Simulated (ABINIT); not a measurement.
# AlGaP2 (zincblende [001] superlattice) (P-4m2): changed settings of a GW run in ABINIT, part 2 of 2

A base run on AlGaP2 (zincblende [001] superlattice) (P-4m2), then changed inputs.

ABINIT 10.8.3; LDA and many-body steps on it, plane waves. Known limits of the many-body steps: not at the basis limit; no spin-orbit coupling; coarse k mesh.

So far. Step 2 (Screening, 4×4×1 mesh, 132 bands, screening to 108.8 eV): Local fields lower ε∞ by 11 %. On a Γ-centred mesh this coarse the value itself is usually too large, while a short band sum pulls it down. Step 3 (Base): The gap on the mesh goes from 1.37 eV to 2.08 eV, a correction of +0.71 eV.

The structure was built from a prototype and need not be the compound's stable phase.

**6. No symmetry in the self-energy**

Level of this step: G0W0 on LDA, plane waves, norm-conserving pseudopotentials (ABINIT).

run.abi

```
acell 3*1.0 Angstrom
rprim 
  3.830688026616 0.000000000000 0.000000000000
  0.000000000000 3.830688026616 0.000000000000
  0.000000000000 0.000000000000 10.811721954757
ntypat 3
znucl 31 15 13
natom 8
typat 1 2 1 2 3 2 3 2
xred 
  -0.000000000000 0.000000000000 0.063441387724
  0.500000000000 0.000000000000 0.187500000000
  0.500000000000 0.500000000000 0.311558612276
  -0.000000000000 0.500000000000 0.436103697688
  -0.000000000000 0.000000000000 0.561612115220
  0.500000000000 0.000000000000 0.687500000000
  0.500000000000 0.500000000000 0.813387884780
  -0.000000000000 0.500000000000 0.938896302312
pp_dirpath "pseudos"
pseudos "Ga.upf, P.upf, Al.upf"
ecut 45
ngkpt 4 4 1
nshiftk 1
shiftk 0 0 0
kptopt 1
chksymbreak 0
istwfk *1
occopt 1
irdwfk 1
optdriver 4
nband 132
gwcalctyp 0
ecutsigx 45
symsigma 0
nkptgw 2
kptgw 
  0.0000000000 0.0000000000 0.0000000000
  0.5000000000 0.5000000000 0.0000000000
bdgw 
  33 36
  33 36
ecuteps 4
irdscr 1
ppmodel 1
indata_prefix "in"
outdata_prefix "out"
tmpdata_prefix "tmp"
```

Started as:

```bash
$ OMP_NUM_THREADS=1 mpirun -n 4 abinit run.abi > log
```

What it wrote:

```text
.Version 10.8.3 of ABINIT. v10.8.2 released Aug 2026.

 Symmetries : space group P-4 m 2 (#115); Bravais tP (primitive tetrag.)
[... echo of the input left out ...]
== DATASET  1 ==================================================================
-   mpi_nproc: 4, omp_nthreads: 1 (-1 if OMP is not activated)

--- !DatasetInfo
iteration_state: {dtset: 1, }
dimensions: {natom: 8, nkpt: 6, mband: 132, nsppol: 1, nspinor: 1, nspden: 1, mpw: 15521, }
cutoff_energies: {ecut:  45.0, pawecutdg:  -1.0, }
[...]
Band     E0 <VxcDFT>   SigX SigC(E0)      Z dSigC/dE  Sig(E)    E-E0       E
[...]
35   6.199  -9.232  -5.271  -3.350   0.802  -0.247  -8.742   0.490   6.689
       36   6.246  -9.319  -5.351  -3.358   0.802  -0.247  -8.830   0.489   6.735

== END DATASET(S) ==============================================================
================================================================================

 -outvars: echo values of variables after computation  --------
           etotal      0.0000000000E+00
            nband         132
             nkpt           6
          spgroup         115
 [... the other variables as echoed above ...]

 Calculation completed.
```

Run time: 42 s. Hardware: 4 MPI ranks of Intel Xeon Platinum 8488C (Sapphire Rapids), shared host; peak memory 2.2 GiB.

This step gave:

```
G0W0 gap on the points computed              : 2.08 eV
starting gap on the mesh                     : 1.370 eV
k of the valence top                         : 0, 0, 0
k of the conduction bottom                   : 0.5, 0.5, 0
least direct G0W0 gap on the computed points : 2.093 eV
```

Against G0W0 in ABINIT (4×4×1 mesh, 132 bands, screening to 108.8 eV, Godby-Needs plasmon pole), the gap moves by +0.000 eV.

**7. Fewer bands in the self-energy**

Changes to run.abi since step 6:

```diff
@@ -30,6 +30,6 @@
 optdriver 4
-nband 132
+nband 44
 gwcalctyp 0
 ecutsigx 45
-symsigma 0
+symsigma 1
 nkptgw 2
```

What it wrote:

```text
.Version 10.8.3 of ABINIT. v10.8.2 released Aug 2026.

 Symmetries : space group P-4 m 2 (#115); Bravais tP (primitive tetrag.)
[... echo of the input left out ...]
== DATASET  1 ==================================================================
-   mpi_nproc: 4, omp_nthreads: 1 (-1 if OMP is not activated)

--- !DatasetInfo
iteration_state: {dtset: 1, }
dimensions: {natom: 8, nkpt: 6, mband: 44, nsppol: 1, nspinor: 1, nspden: 1, mpw: 15521, }
cutoff_energies: {ecut:  45.0, pawecutdg:  -1.0, }
electrons: {nelect:   6.80000000E+01, charge:   0.00000000E+00, occopt:   1.00000000E+00, tsmear:   1.00000000E-02, }

 SIGMA: Calculation of the GW corrections

 Based on a program developped by R.W. Godby, V. Olevano, G. Onida, and L. Reining.
 Incorporated in ABINIT by V. Olevano, G.-M. Rignanese, and M. Torrent.
.Using double precision arithmetic ; gwpc =  8

[... cell and pseudopotentials left out ...]
--------------------------------------------------------------------------------

 ==== K-mesh for the wavefunctions ====
 Number of points in the irreducible wedge :     6
[... list of points left out ...]
 Together with  8 symmetry operations and time-reversal symmetry
 yields    16 points in the full Brillouin Zone.

 ==== Q-mesh for screening function ====
 Number of points in the irreducible wedge :     6
[... list of points left out ...]
 Together with  8 symmetry operations and time-reversal symmetry
 yields    16 points in the full Brillouin Zone.

 vcoul_init : cutoff-mode = AUXILIARY_FUNCTION
 q-points for optical limit:   1
     1)      0.000010    0.000020    0.000030
 setmesh: FFT mesh size selected  =    48x   48x  128
          total number of points  =       294912

 Number of electrons calculated from density =   68.0000; Expected =   68.0000
[...]
number of omega for Sigma on real axis              0
 max omega for Sigma on real axis  [eV]           0.00
 zcut for avoiding poles [eV]                     0.10

 EPSILON^-1 parameters (SCR file):
 dimension of the eps^-1 matrix on file            423
 dimension of the eps^-1 matrix used               423
 number of plane-waves for wavefunctions         15521
 number of bands                                   132
 number of q-points in IBZ                           6
 number of frequencies                               2
 number of real frequencies                          1
 number of imag frequencies                          1

 matrix elements of self-energy operator (all in [eV])

 Perturbative Calculation

--- !SelfEnergy_ee
iteration_state: {dtset: 1, }
kpoint     : [   0.000,    0.000,    0.000, ]
spin       : 1
KS_gap     :    1.387
QP_gap     :    1.933
Delta_QP_KS:    0.545
data: !SigmaeeData |
     Band     E0 <VxcDFT>   SigX SigC(E0)      Z dSigC/dE  Sig(E)    E-E0       E
       33   4.829 -12.652 -14.729   3.693   0.813  -0.230 -11.339   1.313   6.142
       34   4.829 -12.652 -14.729   3.693   0.813  -0.230 -11.339   1.313   6.142
       35   6.216  -9.224  -5.205  -1.800   0.837  -0.194  -7.366   1.858   8.074
[...]
--- !SelfEnergy_ee
iteration_state: {dtset: 1, }
kpoint     : [   0.500,    0.500,    0.000, ]
spin       : 1
KS_gap     :    3.850
QP_gap     :    4.942
Delta_QP_KS:    1.093
data: !SigmaeeData |
     Band     E0 <VxcDFT>   SigX SigC(E0)      Z dSigC/dE  Sig(E)    E-E0       E
[...]
35   6.199  -9.232  -5.271  -1.716   0.838  -0.193  -7.350   1.883   8.081
       36   6.246  -9.319  -5.351  -1.694   0.840  -0.191  -7.410   1.909   8.156

== END DATASET(S) ==============================================================
================================================================================

 -outvars: echo values of variables after computation  --------
           etotal      0.0000000000E+00
            nband          44
             nkpt           6
          spgroup         115
 [... the other variables as echoed above ...]

 Calculation completed.
```

The job ended after 11 s (4 MPI ranks; peak memory 2 GiB).

Numbers from this step:

```yaml
g0w0_gap_on_the_points_computed: 1.932 eV
starting_gap_on_the_mesh: 1.370 eV
k_of_the_valence_top: 0, 0, 0
k_of_the_conduction_bottom: 0, 0, 0
z_at_the_valence_top: 0.813
z_at_the_conduction_bottom: 0.837
least_direct_g0w0_gap_on_the_computed_points: 1.932 eV
```

**8. Exchange cutoff of one hartree**

Changes to run.abi since step 7:

```diff
@@ -30,5 +30,5 @@
 optdriver 4
-nband 44
+nband 132
 gwcalctyp 0
-ecutsigx 45
+ecutsigx 1
 symsigma 1
```

What it wrote:

```text
.Version 10.8.3 of ABINIT. v10.8.2 released Aug 2026.

 Symmetries : space group P-4 m 2 (#115); Bravais tP (primitive tetrag.)
[... echo of the input left out ...]
== DATASET  1 ==================================================================
-   mpi_nproc: 4, omp_nthreads: 1 (-1 if OMP is not activated)

--- !DatasetInfo
iteration_state: {dtset: 1, }
dimensions: {natom: 8, nkpt: 6, mband: 132, nsppol: 1, nspinor: 1, nspden: 1, mpw: 15521, }
cutoff_energies: {ecut:  45.0, pawecutdg:  -1.0, }
electrons: {nelect:   6.80000000E+01, charge:   0.00000000E+00, occopt:   1.00000000E+00, tsmear:   1.00000000E-02, }

 SIGMA: Calculation of the GW corrections

 Based on a program developped by R.W. Godby, V. Olevano, G. Onida, and L. Reining.
 Incorporated in ABINIT by V. Olevano, G.-M. Rignanese, and M. Torrent.
.Using double precision arithmetic ; gwpc =  8

[... cell and pseudopotentials left out ...]
--------------------------------------------------------------------------------

 ==== K-mesh for the wavefunctions ====
 Number of points in the irreducible wedge :     6
[... list of points left out ...]
 Together with  8 symmetry operations and time-reversal symmetry
 yields    16 points in the full Brillouin Zone.

 ==== Q-mesh for screening function ====
 Number of points in the irreducible wedge :     6
[... list of points left out ...]
 Together with  8 symmetry operations and time-reversal symmetry
 yields    16 points in the full Brillouin Zone.

 vcoul_init : cutoff-mode = AUXILIARY_FUNCTION
 q-points for optical limit:   1
     1)      0.000010    0.000020    0.000030
 setmesh: FFT mesh size selected  =    32x   32x   80
          total number of points  =        81920

 Number of electrons calculated from density =   68.0000; Expected =   68.0000
[...]
number of omega for Sigma on real axis              0
 max omega for Sigma on real axis  [eV]           0.00
 zcut for avoiding poles [eV]                     0.10

 EPSILON^-1 parameters (SCR file):
 dimension of the eps^-1 matrix on file            423
 dimension of the eps^-1 matrix used                57
 number of plane-waves for wavefunctions         15521
 number of bands                                   132
 number of q-points in IBZ                           6
 number of frequencies                               2
 number of real frequencies                          1
 number of imag frequencies                          1

 matrix elements of self-energy operator (all in [eV])

 Perturbative Calculation

--- !SelfEnergy_ee
iteration_state: {dtset: 1, }
kpoint     : [   0.000,    0.000,    0.000, ]
spin       : 1
KS_gap     :    1.387
QP_gap     :    0.879
Delta_QP_KS:   -0.509
data: !SigmaeeData |
     Band     E0 <VxcDFT>   SigX SigC(E0)      Z dSigC/dE  Sig(E)    E-E0       E
       33   4.829 -12.652 -12.410   2.089   0.794  -0.260 -10.802   1.850   6.679
       34   4.829 -12.652 -12.410   2.089   0.794  -0.260 -10.802   1.850   6.679
       35   6.216  -9.224  -4.129  -3.430   0.806  -0.241  -7.882   1.341   7.558
[...]
--- !SelfEnergy_ee
iteration_state: {dtset: 1, }
kpoint     : [   0.500,    0.500,    0.000, ]
spin       : 1
KS_gap     :    3.850
QP_gap     :    4.215
Delta_QP_KS:    0.366
data: !SigmaeeData |
     Band     E0 <VxcDFT>   SigX SigC(E0)      Z dSigC/dE  Sig(E)    E-E0       E
[...]
35   6.199  -9.232  -4.181  -3.388   0.807  -0.240  -7.892   1.341   7.540
       36   6.246  -9.319  -4.174  -3.401   0.807  -0.240  -7.912   1.407   7.653

== END DATASET(S) ==============================================================
================================================================================

 -outvars: echo values of variables after computation  --------
           etotal      0.0000000000E+00
            nband         132
             nkpt           6
          spgroup         115
 [... the other variables as echoed above ...]

 Calculation completed.
```

Run time: 7.9 s. Hardware: 4 MPI ranks; peak memory 1.4 GiB; 31 s of CPU time.

The run ended normally, though the input holds a fault or crude settings.

The fault put into this input: exchange cutoff of one hartree. It printed a gap of 0.86 eV, an artefact of the input.

**9. A keyword of another program**

Changes to run.abi since step 8:

```diff
@@ -32,3 +32,3 @@
 gwcalctyp 0
-ecutsigx 1
+ecutsigx 45
 symsigma 1
@@ -44,2 +44,3 @@
 ppmodel 1
+ecut_chi 100
 indata_prefix "in"
```

What it wrote:

```text
.Version 10.8.3 of ABINIT. v10.8.2 released Aug 2026.

 Symmetries : space group P-4 m 2 (#115); Bravais tP (primitive tetrag.)
================================================================================
 Values of the parameters that define the memory need of the present run
     intxc =       0    ionmov =       0      iscf =       7    lmnmax =       6
     lnmax =       6     mgfft =     125  mpssoang =       3    mqgrid =    6170
     natom =       8  nloc_mem =       1    nspden =       1   nspinor =       1
    nsppol =       1      nsym =       8    n1xccc =    2501    ntypat =       3
    occopt =       1   xclevel =       1
-    mband =         132        mffmem =           1         mkmem =           2
       mpw =       15521          nfft =      253125          nkpt =           6
================================================================================
  Rough estimation (10% accuracy) of disk space for files :
================================================================================

--------------------------------------------------------------------------------
------------- Echo of variables that govern the present computation ------------
--------------------------------------------------------------------------------
 -outvars: echo values of preprocessed input variables --------
            acell      1.8897261259E+00  1.8897261259E+00  1.8897261259E+00 Bohr

             bdgw          33      36      33      36
      chksymbreak           0
             ecut      4.50000000E+01 Hartree
          ecuteps      4.00000000E+00 Hartree
         ecutsigx      4.50000000E+01 Hartree
          ecutwfn      4.50000000E+01 Hartree
-          fftalg         312
           irdscr           1
           irdwfk           1

[...]
npweps         423
          npwsigx       15521
           npwwfn       15521
             nsym           8
           ntypat           3
              occ      2.000000  2.000000  2.000000  2.000000  2.000000  2.000000
                       2.000000  2.000000  2.000000  2.000000  2.000000  2.000000
                       2.000000  2.000000  2.000000  2.000000  2.000000  2.000000
                       2.000000  2.000000  2.000000  2.000000  2.000000  2.000000
[...]
[... 11 further rows ...]
                       0.000000  0.000000  0.000000  0.000000  0.000000  0.000000
                       0.000000  0.000000  0.000000  0.000000  0.000000  0.000000
        optdriver           4
            rprim      3.8306880266E+00  0.0000000000E+00  0.0000000000E+00
[...]
spgroup         115

             xred      0.0000000000E+00  0.0000000000E+00  6.3441387724E-02
[...]
5.0000000000E-01  5.0000000000E-01  8.1338788478E-01
                       0.0000000000E+00  5.0000000000E-01  9.3889630231E-01
            znucl       31.00000   15.00000   13.00000

================================================================================

 chkinp: Checking input parameters for consistency.

--- !ERROR
message: |
    Found token: `ECUT_CHI` in the input file.
    This name is not one of the registered input variable names (see
    Action: check your input file. Perhaps you mistyped the input variable,
    or specified "img", although this was not permitted for this input variable.

--- !ERROR
message: |
    Found token: `ECUT_CHI` in the input file.
    This name is not one of the registered input variable names (see
    Action: check your input file. Perhaps you mistyped the input variable,
    or specified "img", although this was not permitted for this input variable.

--- from the log ---
Found token: `ECUT_CHI` in the input file.
    This name is not one of the registered input variable names (see
    Action: check your input file. Perhaps you mistyped the input variable,
    or specified "img", although this was not permitted for this input variable.
```

Wall time 0.91 s (4 MPI ranks); peak memory 0.06 GiB.

The run stopped with an error after 0.91 s.

The program's words: Found token: `ECUT_CHI` in the input file. This name is not one of the registered input variable names (see Action: check your input file. Perhaps you mistyped the input variable, or specified "img", although this was not permitted for this input variable.

The fault put into this input: a keyword of another program.

**10. The runs together**

Times are wall times on 4 MPI ranks of Intel Xeon Platinum 8488C (Sapphire Rapids), shared host, good to a factor of about two. A run's time includes the screening step that it read.

```
                           run   mesh  bands  screening cutoff (eV)  DFT gap (eV)  gap on the mesh (eV)  direct (eV)  ε∞ used     time
                          base  4×4×1    132                  108.8         1.370                 2.080        2.093    11.74  3.1 min
               exchange cutoff  4×4×1    132                  108.8         1.370                 2.035        2.052    11.74  3.1 min
                 scissors in G  4×4×1    132                  108.8         1.370                 2.133        2.146    11.74  3.1 min
no symmetry in the self-energy  4×4×1    132                  108.8         1.370                 2.080        2.093    11.74  3.5 min
fewer bands in the self-energy  4×4×1     44                  108.8         1.370                 1.932        1.932    11.74  2.9 min
```

**11. Summary of results**

```yaml
base: 2.080 eV
exchange_cutoff: 2.035 eV
scissors_in_g: 2.133 eV
no_symmetry_in_the_self_energy: 2.080 eV
fewer_bands_in_the_self_energy: 1.932 eV
known_limits: not at the basis limit; no spin-orbit coupling; coarse k mesh
```

Exchange cutoff: −0.045 eV against base (keys changed: ecutsigx). Scissors in G: +0.053 eV against base (keys changed: mbpt_sciss). No symmetry in the self-energy: no change against base (keys changed: symsigma). Fewer bands in the self-energy: −0.148 eV against base (keys changed: nband). Bands and cutoff are finite, so the gap is not at the basis limit. The miss can reach some tenths of an eV and take either sign; the mesh is an error of its own. In the G0W0 runs levels were corrected at 2 k points alone, so a gap called «on the mesh» is the least over those, and an edge elsewhere would be missed. The 4×4×1 mesh is coarse for this cell, which bears on the long-range parts of exchange and screening. The many-body steps are scalar-relativistic: spin-orbit coupling is not in them.

[Paths, hosts, dates, memory and timing lines, banners, echoed tables and standing remarks are left out of the program output.]

[Logs are printed without paths, hosts, clocks, repeated set-up lines and the standing remarks that a program may print on its own settings, such as how far it seeks lower states.]

[Runs of the session that timed out or met a known fault of the program may be left out.]

[Hosts, paths, dates, database ids (printed as entryN), source tags and the programs' standing remarks are cut or masked in the printed files.]

[G0W0 gaps are taken among the corrected bands and points alone; a level outside them can change the order at an edge.]

[Where the unnamed code stands beside ABINIT at settings called matched, ABINIT's density can come from a denser mesh and the files from another edition; pairs whose starting gaps differed by over 0.03 eV were left out, so agreement reads better than it is.]
